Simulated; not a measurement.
# A AgCl/BaO heterostructure: alignment and tunnelling, part 5 of 5

Wanted: offsets, T(E) and decay with thickness for AgCl/BaO. The lead is AgCl rock salt(001) and the layer set into it BaO rock salt(001), on a common net of side 3.967 Å (+0.0 % and +0.2 % against typed lattice constants near PBE's). Layer spacings come from each crystal relaxed along the normal on that net, and the joins take the mean spacing. The first steps treat the bulk crystals alone. LDA has lattice constants of its own, so the true strain differs.

LDA DFT, plane waves, PAW files (the session's first sound run).

So far. Step 14 (T(E) with relaxed joins, stack AgCl 7 / BaO 6, barrier …): At the listed wavevectors the lead's channels close after +0.04 eV and open again at +0.54 eV (grid energies). At +0.74 eV, 0.2 eV over the upper of these grid energies, the mean transmission is 0.0012, and at -0.16 eV it is 9.3e-6. In the worse lead the potential repeats within 15 meV, which the program lets pass. Step 15 (Band offsets on the relaxed joins): The valence offset is -1.64 eV.

**16. A check of the settings: scf.mixing.preconditioner = "ldos"**

This step: LDA DFT, plane waves, PAW files; ballistic transmission by layer matching, the first crystal as both leads; changed: scf.mixing.preconditioner = "ldos".

System of this step: AgCl (7) / BaO (1). The cell holds 16 atoms: 7 Cl, 7 Ag, 1 O and 1 Ba. Its edges and angles: a = 3.967 Å, b = 3.967 Å, c = 20.539 Å, α = 90.0°, β = 90.0°, γ = 90.0°. Regions: 0: AgCl, 14 atoms (7 Cl and 7 Ag); 1: BaO, 2 atoms (1 O and 1 Ba). The structure's axis is c.

This run repeats an earlier one, its twin (the barrier run, AgCl 7 / BaO 1), with one setting changed (scf.mixing.preconditioner; files written aside). It is meant to test whether the numerical route changes the result or only the time. Where the input is shown as a difference, that is against the step before, not the twin.

File input.yaml:

```yaml
crystal:
  lattice:
    - [3.967, 0.0, 0.0]
    - [0.0, 3.967, 0.0]
    - [0.0, 0.0, 20.5391795034]
  atoms:
    - { symbol: Cl, position: [0.0, 0.0, 0.0] }
    - { symbol: Ag, position: [0.5, 0.5, 0.0] }
    - { symbol: Cl, position: [0.5, 0.5, 0.1243436126] }
    - { symbol: Ag, position: [0.0, 0.0, 0.1243436126] }
    - { symbol: Cl, position: [0.0, 0.0, 0.2486872251] }
    - { symbol: Ag, position: [0.5, 0.5, 0.2486872251] }
    - { symbol: Cl, position: [0.5, 0.5, 0.3730308377] }
    - { symbol: Ag, position: [0.0, 0.0, 0.3730308377] }
    - { symbol: Cl, position: [0.0, 0.0, 0.4973744503] }
    - { symbol: Ag, position: [0.5, 0.5, 0.4973744503] }
    - { symbol: Cl, position: [0.5, 0.5, 0.6217180628] }
    - { symbol: Ag, position: [0.0, 0.0, 0.6217180628] }
    - { symbol: Cl, position: [0.0, 0.0, 0.7460616754] }
    - { symbol: Ag, position: [0.5, 0.5, 0.7460616754] }
    - { symbol: O, position: [0.5, 0.5, 0.8730308377] }
    - { symbol: Ba, position: [0.0, 0.0, 0.8730308377] }
kpoints:
  mp_grid: { grid: [6, 6, 1] }
scf:
  occupations: { method: fermi_dirac, width: 0.02585 }
  max_iter: 120
  mixing: { preconditioner: ldos }
hamiltonian:
  xc: lda
output:
  eigenvalues: true
  transmission:
    leads: [[6, 8]]
    kpoints: [[0.0, 0.0], [0.0, 0.5]]
    e_range: [-1.71, 2.19]
    de: 0.05
  write_potential: true
  write_density: true
  volumetric_format: npy
```

On the command line:

```
$ dft run input.yaml --threads 8 --pin off --max-ram 20480MiB --backend cpu --events-out ev --progress --plain --runs-dir out
```

Numbers of over 12 decimals in the logs are rounded to 6 here.

Log:

```text
[...]
Crystal: 16 atoms, lattice volume = 323.227 Å³
Basis set: ecut = 420 eV, 6341 PW (Γ)
Bands: 119, of which v1, the nominal top of the filled ones, is band 99 counted from 1 (98 counted from 0)
Symmetry: 16 space group operations
[...]
k-points: 10 of 36
[...]
SCF iter   1: F=—  HF=-65856.856398 eV  |F-HF|=—  |Δ(HF+E_count)|=         —  Δρ=1.25e-2  dr2=5.15e-1  ethr=1.77e-3  ⟨swp⟩=6.4  Hψ=4643  notcnv=0  defer=14
[...]
SCF iter   9: F=-65856.711874 eV  HF=-65856.711874 eV  |F-HF|=5.70e-8  |Δ(HF+E_count)|=   4.02e-7  Δρ=3.82e-6  dr2=7.08e-8  ethr=5.05e-11  ⟨swp⟩=10.2  Hψ=5630  notcnv=0
SCF 1 converged in 9 iterations: F = -65856.711874 eV  dr2 = 7.08e-8
[...]
transmission: 15 of 54 steps passed
transmission: 26 of 54 steps passed
[...]
transmission: 54 of 54 steps passed
SCF converged after 9 iterations
Free energy (F): -65856.711874 eV
[...]
Internal energy: -65856.711841 eV  (E = F + TS)
E sigma→0 (E₀):  -65856.711857 eV
Entropy (-TS):   -0.000033 eV (-0.002 meV/atom)
Fermi energy:    9.324219 eV
[...]
--- Band table (eV; the first three rows and the last of 10) ---
  k-point 0: bands = [... 95 lower, 7.2251, 7.6714, 8.9125, 8.9125, 9.4943, 10.4532, 10.8505, 11.0610, ... 16 higher]
  k-point 1: bands = [... 95 lower, 7.8433, 8.1668, 8.5221, 8.6736, 10.2685, 10.9831, 11.1868, 11.5358, ... 16 higher]
  k-point 2: bands = [... 95 lower, 8.2659, 8.3161, 8.5008, 8.8547, 11.7879, 12.0416, 12.0548, 12.5678, ... 16 higher]
  k-point 9: bands = [... 95 lower, 7.3859, 7.9268, 9.0872, 9.0872, 10.6873, 11.0542, 11.6992, 11.7406, ... 16 higher]
--- Transmission ---
  basis      : 137 plane waves across, 27 finite elements along
  points     : 2, as listed
[...]
channels       : 0.000000e0 a spin
[...]
slowest decay  : 0.0749 /Å at (0.0000, 0.0000)
  junction   : crystal 0 to crystal 0, 8.24 to 26.23 Å
    transmission   : 0.000000e0 a spin
[...]
```

It took 8.5 s on 8 threads of Arm Neoverse V2, shared host; peak memory 1.7 GiB.

This step gave:

```
free energy                      : -65856.7119 eV
Fermi energy                     : 9.324 eV
potential step in the lower lead : 3.1 meV
```

One spin. The transmission, mean over the listed wavevectors by energy, zero at the Fermi level:

energy (eV), transmission, mean over the listed wavevectors and a bar:
```
    -1.71      0.624 #########################
    -1.56      0.734 ##############################
    -1.46      0.564 #######################
    -1.31      0.590 ########################
    -1.16      0.589 ########################
    -1.06      0.593 ########################
    -0.91      0.711 #############################
    -0.76      0.537 ######################
    -0.61      0.481 ####################
    -0.51      0.413 #################
    -0.36      0.141 ######
    -0.21      0.000 
    -0.11      0.000 
    -0.01      0.000 
     0.04      0.000 
     0.19      0.366 ###############
     0.29      0.458 ###################
     0.44      0.497 ####################
     0.49      0.500 ####################
     0.59      0.497 ####################
     0.69      0.486 ####################
     0.84      0.458 ###################
     0.99      0.415 #################
     1.09      0.378 ###############
     1.24      0.301 ############
     1.39      0.318 #############
     1.54      0.464 ###################
     1.64      0.507 #####################
     1.79      0.547 ######################
     1.94      0.570 #######################
     2.04      0.579 ########################
     2.19      0.584 ########################
```

The mean transmission between -1.71 and +2.19 eV is 0.435 against 0.435 in the twin: no change within 1 %.

**17. Outcome**

```
valence-band offset (barrier less lead)    : 0.129 eV
conduction-band offset (barrier less lead) : 1.21 eV
valence-band offset, relaxed joins         : -1.64 eV
conduction-band offset, relaxed joins      : -0.554 eV
```

What this shows: On joins as laid the valence offset is +0.13 eV and the conduction offset +1.21 eV. The gaps are staggered (type II): the layer blocks electrons and collects holes. The offsets join the lowest edges, whatever their valley, so carriers of one wavevector can meet a higher barrier. On relaxed joins the offsets are -1.64 and -0.55 eV, which changes the type of alignment. A semilocal functional narrows gaps, and that error enters the offsets. The transmission is the mean over the listed wavevectors alone, without spin-orbit coupling.

[Logs are printed without paths, hosts, clocks, repeated set-up lines and the standing remarks that a program may print on its own settings, such as how far it seeks lower states.]

[Hosts, paths, dates, database ids (printed as entryN), source tags and the programs' standing remarks are cut or masked in the printed files.]
